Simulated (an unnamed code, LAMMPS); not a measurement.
# Liquid Si0.6C0.4 at 3700 K (146 atoms): cost and accuracy of settings, part 2 of 2

One fixed geometry of liquid Si0.6C0.4 at 3700 K (146 atoms) is solved on a ladder of settings. A setting counts as converged where the r.m.s. difference of forces stays under 1 % of the r.m.s. force.

unnamed code; Kohn-Sham DFT, PBE, PAW (set soft_2), plane waves.

The cell: 88 Si and 58 C. The starting topology of bonds comes from the classical model. Only the Γ point is sampled in the main run, in a cell whose shortest periodic width is 12 Å.

So far. Step 11 (Dispersion D3(BJ)): Forces differ from the reference by 46 meV/Å r.m.s., 2.9 % of their size; the pressure by -3.4 GPa. The program warns that the dispersion model switches parameters near this geometry, so part of the change in forces and pressure may be an artefact. Step 12 (With basis.ecutwfc = "33.1 Ry" and …): Forces differ from the reference by 0.52 meV/Å r.m.s., 0.033 % of their size, well within a tolerance of 1 %; the energy by -0.88 meV/atom.

## Step 14: The reference in detail (continued)

Valence density in the ac plane at fractional y = 0.204, with atoms of Si and C within 0.2 Å of it. It is the smooth field of the valence electrons, not physical close to the nuclei.

Values in e/Å³, 13 rows by 16 columns, each cell a mean:
```
0.3 0.3 0.2 0.3 0.1 0.3 1.4 1.0 0.4 0.4 0.2 0.1 0.2 0.3 0.3 0.3
0.4 0.4 0.3 0.2 0.1 0.1 0.3 0.2 0.2 0.3 0.4 0.3 0.2 0.1 0.3 0.3
0.2 0.2 0.2 0.2 0.3 0.3 0.2 0.3 0.4 0.3 0.3 0.3 0.2 0.3 0.4 0.4
0.2 0.2 0.1 0.3 1.3 0.8 0.4 0.2 0.3 0.2 0.1 0.1 0.2 0.3 0.2 0.3
0.2 0.3 0.2 0.2 0.4 0.3 0.2 0.3 0.4 0.2 0.3 0.2 0.1 0.2 0.2 0.2
0.3 0.2 0.3 0.2 0.1 0.1 0.2 0.2 0.3 0.4 0.2 0.3 0.2 0.2 0.2 0.2
0.3 0.4 0.3 0.1 0.1 0.4 0.6 0.2 0.2 0.5 0.6 0.3 0.3 0.2 0.3 0.2
0.2 0.2 0.2 0.2 0.3 1.1 1.5 0.5 0.4 1.3 1.2 0.2 0.3 0.5 0.4 0.2
0.1 0.2 0.4 0.5 0.4 0.4 0.6 0.4 0.4 0.7 0.5 0.2 0.3 0.4 0.3 0.1
0.1 0.1 0.3 0.4 0.2 0.1 0.2 0.3 0.2 0.1 0.1 0.2 0.4 0.3 0.3 0.1
0.2 0.2 0.1 0.1 0.2 0.3 0.2 0.1 0.1 0.1 0.1 0.1 0.2 0.2 0.1 0.2
1.2 0.3 0.1 0.1 0.3 0.3 0.3 0.2 0.2 0.3 0.1 0.1 0.2 0.2 0.3 1.0
0.7 0.3 0.2 0.1 0.2 0.5 1.0 0.8 0.3 0.2 0.3 0.1 0.3 0.4 0.4 0.7
```
Columns run along a (12.2 Å), rows up along c (12.2 Å). Atoms in or near the plane, at fractional coordinates: Si at (0.56, 0.03), Si at (0.48, 0.73), Si at (0.11, 0.56), Si at (0.64, 0.55), Si at (0.13, 0.92), Si at (0.85, 0.48), Si at (0.84, 0.30), Si at (0.89, 0.74), C at (0.00, 0.08), C at (0.62, 0.40), C at (0.42, 0.98).

Electrostatic potential energy in the ac plane at fractional y = 0.204, with atoms of Si and C within 0.2 Å of it. With pseudopotentials it is smooth inside the atoms' cores, unlike the true potential.

Values in eV, 13 rows by 16 columns, each cell a mean:
```
  6 -19 -35   0  11   8 -24 -10   1  -3   9  11   9   5   6   4
  4 -11 -24   3  12  11   9  10   9   3   5   5   9  11   7  -1
  9   8  10  12   9  11   7 -10  -2   5   7   7   8  -3 -16   3
 10   9  11  10 -22  -6  -1 -41 -23   8  11  11   9 -20 -42  -3
  9  -1   2  10   7   9   9   2   5   7   4   9  11   7   4  10
  2 -40 -31   7  12   9   8   9   8 -17 -42  -5   8   1   5  10
  8  -6  -2  10  11   5   1   9  11  -3 -18   3  -2 -42 -23   9
  9   9   9   2   3 -14 -31   4   6 -25 -23  11   7  -9  -1  10
 12  10   5 -18 -13   6   1 -25 -20  -1   3  11  -3 -29  -6  11
 12  10   7   5   6  10   8  -6  -3  10  12  10  -4 -30  -7  11
 10  10  10  11   5  -3   6  10  11  12  12  11  10   9  11  11
-23   9  12  10 -13 -43  -7   9  -1  -4   9  12   9   3   6 -14
 -6   8   8  11   6  -4 -12  -3 -32 -41   2  10   3 -22  -6  -2
```
Columns run along a (12.2 Å; values clipped at the 3rd and 97th percentile), rows up along c (12.2 Å). Atoms in or near the plane, at fractional coordinates: Si at (0.56, 0.03), Si at (0.48, 0.73), Si at (0.11, 0.56), Si at (0.64, 0.55), Si at (0.13, 0.92), Si at (0.85, 0.48), Si at (0.84, 0.30), Si at (0.89, 0.74), C at (0.00, 0.08), C at (0.62, 0.40), C at (0.42, 0.98).

Mean Löwdin charges: C -0.48, Si +0.41 e (they miss 1.4 % of the electrons, so they add up to more than the cell's charge). Within 0.4 eV of the Fermi level the largest share is Si p (50 % of the projected weight).

## Step 15: Distances and neighbours

Bonds and neighbours are counted at the geometry of the runs.

Density 2.92 g/cm³, 12.36 Å³ an atom.

g(r), total and by pair (bins of 0.1 Å):

```tsv
r (Å)	total	Si-Si	Si-C	C-C
1.15	0.00	0.00	0.00	0.00
1.25	0.08	0.00	0.00	0.53
1.35	0.43	0.00	0.00	2.74
1.45	0.77	0.00	0.00	4.88
1.55	0.56	0.00	0.00	3.58
1.65	0.25	0.00	0.10	1.27
1.75	0.66	0.00	1.19	0.57
1.85	1.34	0.00	2.80	0.00
1.95	1.10	0.00	2.29	0.00
2.05	1.09	0.17	2.14	0.00
2.15	0.55	0.39	0.79	0.18
2.25	0.64	1.31	0.34	0.00
2.35	0.83	1.62	0.26	0.77
2.45	0.83	1.74	0.09	0.98
2.55	0.79	1.14	0.43	1.06
2.65	1.13	1.38	0.95	1.10
2.75	1.05	1.03	1.11	0.90
2.85	1.27	1.00	1.62	0.83
2.95	1.11	1.19	1.13	0.89
3.05	1.38	1.76	1.21	1.01
3.15	1.53	1.72	1.47	1.29
3.25	1.47	1.55	1.31	1.78
3.35	1.16	1.39	1.10	0.83
3.45	1.02	0.94	1.02	1.22
3.55	1.07	1.06	1.03	1.22
3.65	1.05	0.92	1.03	1.41
3.75	0.96	0.79	0.94	1.40
3.85	0.82	0.62	0.89	1.03
3.95	0.86	0.74	0.94	0.88
4.05	0.88	0.86	0.87	0.94
4.15	0.91	0.80	0.93	1.09
4.25	0.75	0.64	0.84	0.76
4.35	0.86	0.63	1.05	0.82
4.45	0.94	0.88	0.90	1.21
4.55	0.83	0.82	0.76	1.07
4.65	0.99	1.00	0.96	1.07
4.75	1.02	0.95	1.14	0.79
4.85	1.06	1.18	0.92	1.20
4.95	0.87	0.97	0.86	0.66
5.05	1.17	1.32	1.15	0.87
5.15	1.00	1.12	0.91	1.00
5.25	1.02	1.24	0.89	0.90
5.35	1.10	1.28	0.91	1.22
5.45	1.10	1.10	1.15	0.98
```

The surroundings of C134, which bears the longest force, nearest first, numbered as they follow in the input and with coordinates relative to it.

```tsv
atom	x	y	z	distance (Å)	Löwdin charge (e)	Fx	Fy	Fz (eV/Å)
C134	0.00	0.00	0.00	0.00	-0.23	0.01	-6.68	1.71
C99	0.34	1.13	-0.47	1.27	-0.34	2.63	4.83	-2.00
C109	0.87	-1.34	0.02	1.60	-0.08	0.41	-0.34	-2.04
Si16	-1.65	-0.63	0.56	1.85	0.66	-1.53	1.40	0.86
C115	1.58	-1.71	1.16	2.60	-0.11	0.87	-1.28	-2.53
Si70	1.13	0.60	2.42	2.74	1.08	-2.15	0.93	0.65
Si36	2.21	1.11	-1.36	2.82	0.48	-1.10	2.08	0.25
C92	-2.70	1.03	0.17	2.90	-0.47	2.65	-3.10	-0.82
C133	1.26	-2.30	-1.25	2.90	-0.32	-1.23	2.70	1.58
Si45	-0.02	2.93	0.29	2.94	0.68	0.53	-0.23	-0.82
C103	-1.07	0.85	-2.63	2.96	-0.40	-0.48	1.45	-0.74
C118	1.41	-1.14	2.35	2.97	-0.64	0.28	1.48	0.48
C95	-0.98	-0.57	-2.79	3.01	-0.48	-0.36	1.11	-0.73
```

## Step 16: What came out

| Property | Result |
| --- | --- |
| free energy per atom | -482.0139 eV/atom |
| pressure | 4.256 GPa |
| r.m.s. force component | 1.594 eV/Å |
| wall time of the 10 DFT runs | 19 min |

Tightening the reference moves its forces by 0.038 % with a cutoff of 500 eV, 9.0 % with the k-mesh 2×2×2 and 3.0e-4 % with the preset high at the same cutoff, so it isn't converged in k-sampling. Of the other numerical variants, basis.ecutwfc = "33.1 Ry" and scf.initial_density.chi_scale = 0.1 (0.033 %) and support functions low (0.059 %) stay within 1 % of the reference; cutoff 300 eV (3.2 %) lies over 1 %. Dispersion D3(BJ) (2.9 %) is in doubt, since the dispersion model switches parameters near this geometry. Among the changes of functional, dispersion, potentials or spin set against this reference that can be judged, functional BLYP moves the forces most, by 130 meV/Å r.m.s. (8.1 %). Left aside here: dispersion D3(BJ) (46 meV/Å). At 146 atoms the run with support functions low takes roughly 3.4 times the time of plane waves (whose run also made extra analyses, so the like-for-like ratio is larger), in 11 SCF cycles against 9. Differences between support functions and plane waves include what basis error the plane-wave run still has.

5 levels are partly filled, by over 2 % (at Γ alone): no clear gap opens at this level.

Caveats: The force components of 1.6 eV/Å r.m.s. come partly from thermal motion and partly from the difference between the classical potential and DFT. The pressure of 4.3 GPa is that of one thermal frame, in which the classical model's bond lengths enter as well as the volume, without the kinetic term.

Wall times in the study that this comes from, which may hold more runs than are used here (Si44C29, 146 atoms), on shared hosts:

| program | run | level | k-mesh | cutoff | hardware | runs | wall time |
| --- | --- | --- | --- | --- | --- | --- | --- |
| unnamed code | SCF and DOS | PBE | 1×1×1 | 420 eV | 4 threads of Arm Neoverse V1 | 2 | 43 to 45 s each |
| unnamed code | SCF and DOS | PBE, low-accuracy support functions | 1×1×1 | 420 eV | 4 threads of Arm Neoverse V1 | 1 | 2.5 min |
| unnamed code | SCF and DOS (altered settings) | PBE | 1×1×1 | 300 eV | 4 threads of Arm Neoverse V1 | 1 | 25 s |
| unnamed code | SCF and DOS | PBE | 1×1×1 | 500 eV | 4 threads of Arm Neoverse V1 | 1 | 47 s |
| unnamed code | SCF and DOS | PBE | 1×1×1 | 820 eV | 4 threads of Arm Neoverse V1 | 1 | 1.9 min |
| unnamed code | SCF and DOS | BLYP | 1×1×1 | 420 eV | 4 threads of Arm Neoverse V1 | 1 | 41 s |
| unnamed code | SCF and DOS | PBE | 2×2×2 | 420 eV | 4 threads of Arm Neoverse V1 | 1 | 9.7 min |
| unnamed code | SCF and DOS | PBE+D3(BJ) | 1×1×1 | 420 eV | 4 threads of Arm Neoverse V1 | 1 | 40 s |
| unnamed code | SCF and DOS | PBE | 1×1×1 | 450.3 eV | 4 threads of Arm Neoverse V1 | 1 | 51 s |

[Logs are printed without paths, hosts, clocks, repeated set-up lines and the standing remarks that a program may print on its own settings, such as how far it seeks lower states.]

[Hosts, paths, dates, database ids (printed as entryN), source tags and the programs' standing remarks are cut or masked in the printed files.]
